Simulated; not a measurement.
# Squeezing and shearing H6C3NClO (P2_1/c) (192 atoms), part 2 of 3

How stiff is H6C3NClO (P2_1/c) (192 atoms), and how do its levels respond to strain?

Kohn-Sham DFT, r2SCAN+D4, PAW (set soft_2), plane waves.

The cell: 96 H, 48 C, 16 N, 16 Cl and 16 O. The Brillouin zone is sampled at Γ only.

So far. Step 2 (Single point at the start): The r.m.s. force at the start is 1.6 eV/Å. Step 3 (Cell and atoms relaxed): The relaxation converged after 6 steps, with a largest force component of 0.030 eV/Å.

### 5. Volume -3 %

The relaxed cell is scaled evenly and the atoms are relaxed again; the stress at the end gives one point of P(V).

Contents of input.yaml:

```yaml
crystal:
  lattice:
    - [13.23357, -0.00331, 0.27006]
    - [-0.00394, 15.99307, -0.00529]
    - [-2.22748, -0.00229, 8.71775]
  atoms:
    [... the 192 atom lines of step 4 ...]
kpoints:
  mp_grid: { grid: [1, 1, 1] }
hamiltonian:
  xc: r2scan
  dispersion: d4
scf:
  occupations: { method: gaussian, width: 0.05 }
output:
  forces: true
  eigenvalues: true
  stress: true
relax:
  f_tol: 0.05
  max_steps: 70
```

Run with:

```
$ dft run input.yaml --threads 4 --pin off --max-ram 8192MiB --backend cpu --events-out ev --progress --plain --runs-dir out
```

Numbers of over 12 decimals in the logs are rounded to 6 here.

The program printed:

```text
Warning: output.stress: scf.convergence.dr2_threshold = 1e-7 eV (the SCF's general default) is looser than the 1.08e-8 eV advised for a printed stress (1e-10 eV for each atom of the cell: 192, of which 108 are counted). What an SCF threshold leaves in a stress goes as its square root, and in the free energy as the threshold itself, and one threshold admits the most on a small cell: [...]
[...]
Crystal: 192 atoms, lattice volume = 1854.692 Å³
Basis set: ecut = 500 eV, 47079 PW (Γ), exchange–correlation on 400×480×288 points (64 copies of the dense FFT grid, shifted against one another)
Bands: 480, of which v1, the nominal top of the filled ones, is band 288 counted from 1 (287 counted from 0)
Symmetry: 1 space group operations
[...]
k-points: 1
[...]
SCF iter   1: F=—  HF=-46244.364023 eV  |F-HF|=—  |Δ(HF+E_count)|=         —  Δρ=8.39e-3  dr2=1.30e0  dr2_τ=1.63e1  ethr=1.77e-3  ⟨swp⟩=6.0  Hψ=2258  notcnv=0  defer=80
[...]
SCF iter   5: F=—  HF=-46242.042485 eV  |F-HF|=—  |Δ(HF+E_count)|=   2.24e-4  Δρ=1.42e-4  dr2=3.47e-4  dr2_τ=6.49e-5  ethr=5.16e-7  ⟨swp⟩=2.0  Hψ=581  notcnv=0  defer=187
SCF iter   6: F=-46242.042592 eV  HF=-46242.042559 eV  |F-HF|=3.36e-5  |Δ(HF+E_count)|=   7.33e-5  Δρ=4.48e-5  dr2=3.75e-5  dr2_τ=3.60e-6  ethr=1.09e-8  ⟨swp⟩=15.0  Hψ=3525  notcnv=0
SCF 1 converged in 6 iterations: F = -46242.042592 eV  dr2 = 3.75e-5
[...]
relax step   1: F+E_penalty+E_count = -46242.04259229 eV  Δ(F+E_penalty+E_count) = +0.000e0 eV  max|allowed force component| = 7.364e-1 eV/Å  Δτ_max = 0.0000 Å  (6 SCF iters, dr2 threshold 6.25e-5 eV, accepted)
[...]
relax step   2: F+E_penalty+E_count = -46242.51666416 eV  Δ(F+E_penalty+E_count) = -4.741e-1 eV  max|allowed force component| = 1.881e-1 eV/Å  Δτ_max = 0.0405 Å  (6 SCF iters, dr2 threshold 3.39e-5 eV, accepted)
[...]
relax step   3: F+E_penalty+E_count = -46242.57764690 eV  Δ(F+E_penalty+E_count) = -6.098e-2 eV  max|allowed force component| = 2.470e-2 eV/Å  Δτ_max = 0.0211 Å  (8 SCF iters, accepted)
[...]
SCF iter   2: F=-46242.577647 eV  HF=-46242.577647 eV  |F-HF|=3.82e-9  |Δ(HF+E_count)|=   4.80e-9  Δρ=3.95e-7  dr2=2.94e-9  dr2_τ=3.14e-10  ethr=2.15e-12  ⟨swp⟩=3.0  Hψ=980  notcnv=0
SCF 4 converged in 2 iterations: F = -46242.577647 eV  dr2 = 2.94e-9
SCF converged after 2 iterations
Free energy (F): -46242.577647 eV
[...]
Internal energy: -46242.577647 eV  (E = F + TS)
E sigma→0 (E₀):  -46242.577647 eV
Fermi energy:    2.842358 eV
[...]
Σ components = -46242.577647   (vs F -46242.577647, Δ=0.00e0)
--- Forces (eV/Å), atoms counted from 1 ---
  atom   1  H     -0.00143203    -0.00722512     0.00091267
  atom   2  H      0.00118563    -0.00684600     0.00010447
  atom   3  H      0.00070293     0.00690830     0.00026338
  atom   4  H     -0.00075589     0.00635121     0.00004274
[...]
atom 192  O     -0.00143820     0.00331643     0.01430339
  max |Σ_I F_I| component: 1.30e-4 eV/Å
--- Stress (GPa, compression-positive) ---
        0.461463       0.006453       0.071241
        0.006453       0.452134       0.005642
        0.071239       0.005642       0.570017
  P = ⅓ Tr σ = 0.4945 GPa (4.945 kbar)
--- Band table (eV) ---
[...]
--- Relaxed structure (3 steps of the walk, 3 accepted, 0 SCFs on fresh bases) ---
  F+E_penalty+E_count = -46242.57764690 eV   max|allowed force component| = 2.470e-2 eV/Å
  atoms:
    - { symbol: H, position: [0.289772, 0.133317, 0.327566] }
    - { symbol: H, position: [0.209597, 0.383193, 0.171398] }
    - { symbol: H, position: [0.209757, 0.366887, 0.671326] }
    - { symbol: H, position: [0.289942, 0.117021, 0.827597] }
[...]
- { symbol: O, position: [0.822567, 0.688655, 0.163589] }
```

The job ended after 5.1 min (4 threads of Arm Neoverse V1, shared host; peak memory 5.5 GiB; 20 min of CPU time).

The program notes that the SCF threshold is loose for the stress.

The relaxation converged after 3 steps, 0.535 eV below its start, with a largest force component of 0.025 eV/Å.

Volume -3 %: the energy stands 0.0823 eV above that of the reference, at a pressure of 0.495 GPa.

### 6. Volume +3 %

The relaxed cell is scaled to another volume.

input.yaml, the sections that differ from step 5:

```yaml
crystal:
  lattice:
    - [13.50099, -0.00337, 0.27552]
    - [-0.00402, 16.31625, -0.00539]
    - [-2.27249, -0.00233, 8.89391]
  atoms:
    [... the 192 atom lines of step 4 ...]
# kpoints, hamiltonian, scf, output, relax: as in step 5
```

The program printed:

```text
[...]
Crystal: 192 atoms, lattice volume = 1969.415 Å³
Basis set: ecut = 500 eV, 50035 PW (Γ), exchange–correlation on 400×480×288 points (64 copies of the dense FFT grid, shifted against one another)
Bands: 480, of which v1, the nominal top of the filled ones, is band 288 counted from 1 (287 counted from 0)
Symmetry: 1 space group operations
[...]
k-points: 1
[...]
SCF iter   1: F=—  HF=-46244.249224 eV  |F-HF|=—  |Δ(HF+E_count)|=         —  Δρ=8.46e-3  dr2=1.45e0  dr2_τ=1.39e1  ethr=1.77e-3  ⟨swp⟩=6.0  Hψ=2252  notcnv=0  defer=87
[...]
SCF iter   5: F=—  HF=-46242.078967 eV  |F-HF|=—  |Δ(HF+E_count)|=   1.88e-4  Δρ=1.47e-4  dr2=4.03e-4  dr2_τ=8.05e-5  ethr=6.98e-7  ⟨swp⟩=2.0  Hψ=581  notcnv=0  defer=187
SCF iter   6: F=-46242.079097 eV  HF=-46242.079054 eV  |F-HF|=4.27e-5  |Δ(HF+E_count)|=   8.74e-5  Δρ=4.72e-5  dr2=4.44e-5  dr2_τ=3.96e-6  ethr=1.09e-8  ⟨swp⟩=14.0  Hψ=3936  notcnv=0
SCF 1 converged in 6 iterations: F = -46242.079097 eV  dr2 = 4.44e-5
[...]
relax step   1: F+E_penalty+E_count = -46242.07909694 eV  Δ(F+E_penalty+E_count) = +0.000e0 eV  max|allowed force component| = 6.913e-1 eV/Å  Δτ_max = 0.0000 Å  (6 SCF iters, dr2 threshold 6.25e-5 eV, accepted)
[...]
relax step   2: F+E_penalty+E_count = -46242.53184229 eV  Δ(F+E_penalty+E_count) = -4.527e-1 eV  max|allowed force component| = 2.041e-1 eV/Å  Δτ_max = 0.0380 Å  (6 SCF iters, dr2 threshold 2.99e-5 eV, accepted)
[...]
relax step   3: F+E_penalty+E_count = -46242.58993538 eV  Δ(F+E_penalty+E_count) = -5.809e-2 eV  max|allowed force component| = 1.795e-2 eV/Å  Δτ_max = 0.0212 Å  (6 SCF iters, dr2 threshold 2.60e-6 eV, accepted)
[...]
relax step   4: F+E_penalty+E_count = -46242.58993573 eV  Δ(F+E_penalty+E_count) = -3.551e-7 eV  max|allowed force component| = 1.796e-2 eV/Å  Δτ_max = 0.0000 Å  (3 SCF iters, accepted)
[...]
SCF iter   2: F=-46242.589936 eV  HF=-46242.589936 eV  |F-HF|=1.70e-8  |Δ(HF+E_count)|=   8.77e-9  Δρ=7.75e-7  dr2=1.52e-8  dr2_τ=3.06e-9  ethr=1.71e-11  ⟨swp⟩=5.0  Hψ=1692  notcnv=0
SCF 5 converged in 2 iterations: F = -46242.589936 eV  dr2 = 1.52e-8
SCF converged after 2 iterations
Free energy (F): -46242.589936 eV
[...]
Internal energy: -46242.589936 eV  (E = F + TS)
E sigma→0 (E₀):  -46242.589936 eV
Fermi energy:    2.449907 eV
[...]
Σ components = -46242.589936   (vs F -46242.589936, Δ=0.00e0)
--- Forces (eV/Å), atoms counted from 1 ---
  atom   1  H      0.00361004     0.01202507    -0.00617929
  atom   2  H     -0.00378634     0.01276319     0.00709044
  atom   3  H     -0.00398375    -0.01217878     0.00654611
  atom   4  H      0.00404123    -0.01291277    -0.00702782
[...]
atom 192  O      0.00026639     0.00553499    -0.00436610
  max |Σ_I F_I| component: 2.53e-4 eV/Å
--- Stress (GPa, compression-positive) ---
       -0.327687       0.003563      -0.093362
        0.003563      -0.340580       0.004931
       -0.093364       0.004931      -0.470946
  P = ⅓ Tr σ = -0.3797 GPa (-3.797 kbar)
--- Band table (eV) ---
[...]
--- Relaxed structure (4 steps of the walk, 4 accepted, 0 SCFs on fresh bases) ---
  F+E_penalty+E_count = -46242.58993573 eV   max|allowed force component| = 1.796e-2 eV/Å
  atoms:
    - { symbol: H, position: [0.292249, 0.130900, 0.330654] }
    - { symbol: H, position: [0.207028, 0.380681, 0.168304] }
    - { symbol: H, position: [0.207221, 0.369382, 0.668245] }
    - { symbol: H, position: [0.292399, 0.119477, 0.830713] }
[...]
- { symbol: O, position: [0.821164, 0.687592, 0.161571] }
```

The job ended after 6.1 min (4 threads; peak memory 5.7 GiB).

The relaxation converged after 4 steps, 0.511 eV below its start, with a largest force component of 0.018 eV/Å.

Volume +3 %: the energy stands 0.0700 eV above that of the reference, at a pressure of -0.380 GPa.

### 7. Volume -6 %

The relaxed cell is scaled to another volume.

input.yaml, the sections that differ from step 6:

```yaml
crystal:
  lattice:
    - [13.09571, -0.00327, 0.26725]
    - [-0.0039, 15.82647, -0.00523]
    - [-2.20427, -0.00226, 8.62693]
  atoms:
    [... the 192 atom lines of step 4 ...]
# kpoints, hamiltonian, scf, output, relax: as in step 6
```

The program printed:

```text
[...]
Crystal: 192 atoms, lattice volume = 1797.331 Å³
Basis set: ecut = 500 eV, 45593 PW (Γ), exchange–correlation on 384×480×288 points (64 copies of the dense FFT grid, shifted against one another)
Bands: 480, of which v1, the nominal top of the filled ones, is band 288 counted from 1 (287 counted from 0)
Symmetry: 1 space group operations
[...]
k-points: 1
[...]
SCF iter   1: F=—  HF=-46242.468475 eV  |F-HF|=—  |Δ(HF+E_count)|=         —  Δρ=8.40e-3  dr2=1.25e0  dr2_τ=1.76e1  ethr=1.77e-3  ⟨swp⟩=6.0  Hψ=2259  notcnv=0  defer=78
[...]
SCF iter   5: F=—  HF=-46240.050831 eV  |F-HF|=—  |Δ(HF+E_count)|=   3.18e-4  Δρ=1.38e-4  dr2=2.99e-4  dr2_τ=4.89e-5  ethr=3.58e-7  ⟨swp⟩=2.0  Hψ=581  notcnv=0  defer=187
SCF iter   6: F=-46240.050917 eV  HF=-46240.050896 eV  |F-HF|=2.06e-5  |Δ(HF+E_count)|=   6.49e-5  Δρ=4.41e-5  dr2=3.53e-5  dr2_τ=4.34e-6  ethr=1.09e-8  ⟨swp⟩=16.0  Hψ=3892  notcnv=0
SCF 1 converged in 6 iterations: F = -46240.050917 eV  dr2 = 3.53e-5
[...]
relax step   1: F+E_penalty+E_count = -46240.05091658 eV  Δ(F+E_penalty+E_count) = +0.000e0 eV  max|allowed force component| = 1.562e0 eV/Å  Δτ_max = 0.0000 Å  (6 SCF iters, dr2 threshold 6.25e-5 eV, accepted)
[...]
relax step   2: F+E_penalty+E_count = -46242.03376464 eV  Δ(F+E_penalty+E_count) = -1.983e0 eV  max|allowed force component| = 3.678e-1 eV/Å  Δτ_max = 0.0700 Å  (6 SCF iters, dr2 threshold 1.00e-4 eV, accepted)
[...]
relax step   3: F+E_penalty+E_count = -46242.28738479 eV  Δ(F+E_penalty+E_count) = -2.536e-1 eV  max|allowed force component| = 4.759e-2 eV/Å  Δτ_max = 0.0414 Å  (7 SCF iters, dr2 threshold 8.45e-6 eV, accepted)
[...]
relax step   4: F+E_penalty+E_count = -46242.28738496 eV  Δ(F+E_penalty+E_count) = -1.678e-7 eV  max|allowed force component| = 4.759e-2 eV/Å  Δτ_max = 0.0000 Å  (3 SCF iters, accepted)
[...]
SCF iter   2: F=-46242.287385 eV  HF=-46242.287385 eV  |F-HF|=1.18e-8  |Δ(HF+E_count)|=   8.55e-9  Δρ=7.94e-7  dr2=1.32e-8  dr2_τ=2.36e-9  ethr=1.22e-11  ⟨swp⟩=4.0  Hψ=1200  notcnv=0
SCF 5 converged in 2 iterations: F = -46242.287385 eV  dr2 = 1.32e-8
SCF converged after 2 iterations
Free energy (F): -46242.287385 eV
[...]
Internal energy: -46242.287385 eV  (E = F + TS)
E sigma→0 (E₀):  -46242.287385 eV
Fermi energy:    3.059990 eV
[...]
Σ components = -46242.287385   (vs F -46242.287385, Δ=0.00e0)
--- Forces (eV/Å), atoms counted from 1 ---
  atom   1  H      0.00026461    -0.00239964    -0.00022498
  atom   2  H     -0.00070393    -0.00202714     0.00057955
  atom   3  H     -0.00121382     0.00266796     0.00095884
  atom   4  H      0.00091726     0.00165702    -0.00006392
[...]
atom 192  O     -0.00121235     0.00651496     0.03310739
  max |Σ_I F_I| component: 8.19e-5 eV/Å
--- Stress (GPa, compression-positive) ---
        1.044169       0.010450       0.119344
        0.010450       1.086176       0.005849
        0.119343       0.005849       1.261163
  P = ⅓ Tr σ = 1.1305 GPa (11.305 kbar)
--- Band table (eV) ---
[...]
--- Relaxed structure (4 steps of the walk, 4 accepted, 0 SCFs on fresh bases) ---
  F+E_penalty+E_count = -46242.28738496 eV   max|allowed force component| = 4.759e-2 eV/Å
  atoms:
    - { symbol: H, position: [0.288348, 0.134399, 0.325859] }
    - { symbol: H, position: [0.211064, 0.384282, 0.173134] }
    - { symbol: H, position: [0.211214, 0.365821, 0.673019] }
    - { symbol: H, position: [0.288478, 0.115952, 0.825823] }
[...]
- { symbol: O, position: [0.822931, 0.689103, 0.164595] }
```

It took 5.7 min on 4 threads; peak memory 5.3 GiB.

The relaxation converged after 4 steps, 2.24 eV below its start, with a largest force component of 0.048 eV/Å.

Volume -6 %: the energy stands 0.373 eV above that of the reference, at a pressure of 1.13 GPa.

### 8. Volume +6 %

The relaxed cell is scaled to another volume.

Input and log are left out; they have the form of those shown for this kind of step.

Run time: 6.1 min. Hardware: 4 threads of Arm Neoverse V1, shared host; peak memory 5.9 GiB; 24 min of CPU time.

The relaxation converged after 4 steps, 1.94 eV below its start, with a largest force component of 0.033 eV/Å.

Volume +6 %: the energy stands 0.266 eV above that of the reference, at a pressure of -0.669 GPa.

### 9. Volume -10 %

The relaxed cell is scaled to another volume.

input.yaml, the sections that differ from step 7:

```yaml
crystal:
  lattice:
    - [12.90726, -0.00322, 0.2634]
    - [-0.00384, 15.59872, -0.00516]
    - [-2.17255, -0.00223, 8.50279]
  atoms:
    [... the 192 atom lines of step 4 ...]
# kpoints, hamiltonian, scf, output, relax: as in step 7
```

The program printed:

```text
[...]
Crystal: 192 atoms, lattice volume = 1720.850 Å³
Basis set: ecut = 500 eV, 43615 PW (Γ), exchange–correlation on 384×480×288 points (64 copies of the dense FFT grid, shifted against one another)
Bands: 480, of which v1, the nominal top of the filled ones, is band 288 counted from 1 (287 counted from 0)
Symmetry: 1 space group operations
[...]
k-points: 1
[...]
SCF iter   1: F=—  HF=-46237.466343 eV  |F-HF|=—  |Δ(HF+E_count)|=         —  Δρ=8.50e-3  dr2=1.21e0  dr2_τ=1.97e1  ethr=1.77e-3  ⟨swp⟩=6.0  Hψ=2258  notcnv=0  defer=75
[...]
SCF iter   5: F=—  HF=-46234.898866 eV  |F-HF|=—  |Δ(HF+E_count)|=   3.78e-4  Δρ=1.15e-4  dr2=1.97e-4  dr2_τ=2.73e-5  ethr=2.31e-7  ⟨swp⟩=2.0  Hψ=581  notcnv=0  defer=187
SCF iter   6: F=-46234.898929 eV  HF=-46234.898931 eV  |F-HF|=2.16e-6  |Δ(HF+E_count)|=   6.48e-5  Δρ=4.83e-5  dr2=3.78e-5  dr2_τ=5.55e-6  ethr=1.09e-8  ⟨swp⟩=16.0  Hψ=3803  notcnv=0
SCF 1 converged in 6 iterations: F = -46234.898929 eV  dr2 = 3.78e-5
[...]
relax step   1: F+E_penalty+E_count = -46234.89892895 eV  Δ(F+E_penalty+E_count) = +0.000e0 eV  max|allowed force component| = 2.807e0 eV/Å  Δτ_max = 0.0000 Å  (6 SCF iters, dr2 threshold 6.25e-5 eV, accepted)
[...]
relax step   2: F+E_penalty+E_count = -46240.73361966 eV  Δ(F+E_penalty+E_count) = -5.835e0 eV  max|allowed force component| = 5.896e-1 eV/Å  Δτ_max = 0.1106 Å  (7 SCF iters, dr2 threshold 1.00e-4 eV, accepted)
[...]
relax step   3: F+E_penalty+E_count = -46241.33016211 eV  Δ(F+E_penalty+E_count) = -5.965e-1 eV  max|allowed force component| = 2.200e-1 eV/Å  Δτ_max = 0.1929 Å  (7 SCF iters, dr2 threshold 2.17e-5 eV, accepted)
relax step   4: F+E_penalty+E_count = -46241.43955850 eV  Δ(F+E_penalty+E_count) = -1.094e-1 eV  max|allowed force component| = 1.885e-1 eV/Å  Δτ_max = 0.1128 Å  (7 SCF iters, dr2 threshold 3.02e-6 eV, accepted)
relax step   5: F+E_penalty+E_count = -46241.51044305 eV  Δ(F+E_penalty+E_count) = -7.088e-2 eV  max|allowed force component| = 1.405e-2 eV/Å  Δτ_max = 0.0371 Å  (6 SCF iters, dr2 threshold 4.94e-6 eV, accepted)
[...]
relax step   6: F+E_penalty+E_count = -46241.51044337 eV  Δ(F+E_penalty+E_count) = -3.267e-7 eV  max|allowed force component| = 1.415e-2 eV/Å  Δτ_max = 0.0000 Å  (3 SCF iters, accepted)
[...]
SCF iter   2: F=-46241.510443 eV  HF=-46241.510443 eV  |F-HF|=1.96e-8  |Δ(HF+E_count)|=   1.90e-8  Δρ=9.98e-7  dr2=2.37e-8  dr2_τ=2.31e-9  ethr=1.61e-11  ⟨swp⟩=5.0  Hψ=1466  notcnv=0
SCF 7 converged in 2 iterations: F = -46241.510443 eV  dr2 = 2.37e-8
SCF converged after 2 iterations
Free energy (F): -46241.510443 eV
[...]
Internal energy: -46241.510443 eV  (E = F + TS)
E sigma→0 (E₀):  -46241.510443 eV
Fermi energy:    3.377982 eV
[...]
Σ components = -46241.510443   (vs F -46241.510443, Δ=0.00e0)
--- Forces (eV/Å), atoms counted from 1 ---
  atom   1  H      0.00841033    -0.00083366    -0.01147310
  atom   2  H     -0.00984435    -0.00128167     0.01162416
  atom   3  H     -0.00899175     0.00160092     0.01063862
  atom   4  H      0.00908848     0.00111389    -0.01167917
[...]
atom 192  O      0.00586208    -0.00561267    -0.00631860
  max |Σ_I F_I| component: 2.52e-4 eV/Å
--- Stress (GPa, compression-positive) ---
        1.909820       0.007169       0.234728
        0.007168       2.216203       0.004423
        0.234728       0.004423       2.569785
  P = ⅓ Tr σ = 2.2319 GPa (22.319 kbar)
--- Band table (eV) ---
[...]
--- Relaxed structure (6 steps of the walk, 6 accepted, 0 SCFs on fresh bases) ---
  F+E_penalty+E_count = -46241.51044337 eV   max|allowed force component| = 1.415e-2 eV/Å
  atoms:
    - { symbol: H, position: [0.284586, 0.135988, 0.324372] }
    - { symbol: H, position: [0.214744, 0.385908, 0.174784] }
    - { symbol: H, position: [0.214831, 0.364308, 0.674658] }
    - { symbol: H, position: [0.284691, 0.114292, 0.824253] }
[...]
- { symbol: O, position: [0.822151, 0.689051, 0.167472] }
```

Wall time 7.9 min (4 threads); peak memory 5.2 GiB.

The relaxation converged after 6 steps, 6.61 eV below its start, with a largest force component of 0.014 eV/Å.

Volume -10 %: the energy stands 1.15 eV above that of the reference, at a pressure of 2.23 GPa.

(Continued in part 3 of 3.)

[Logs are printed without paths, hosts, clocks, repeated set-up lines and the standing remarks that a program may print on its own settings, such as how far it seeks lower states.]

[Hosts, paths, dates, database ids (printed as entryN), source tags and the programs' standing remarks are cut or masked in the printed files.]
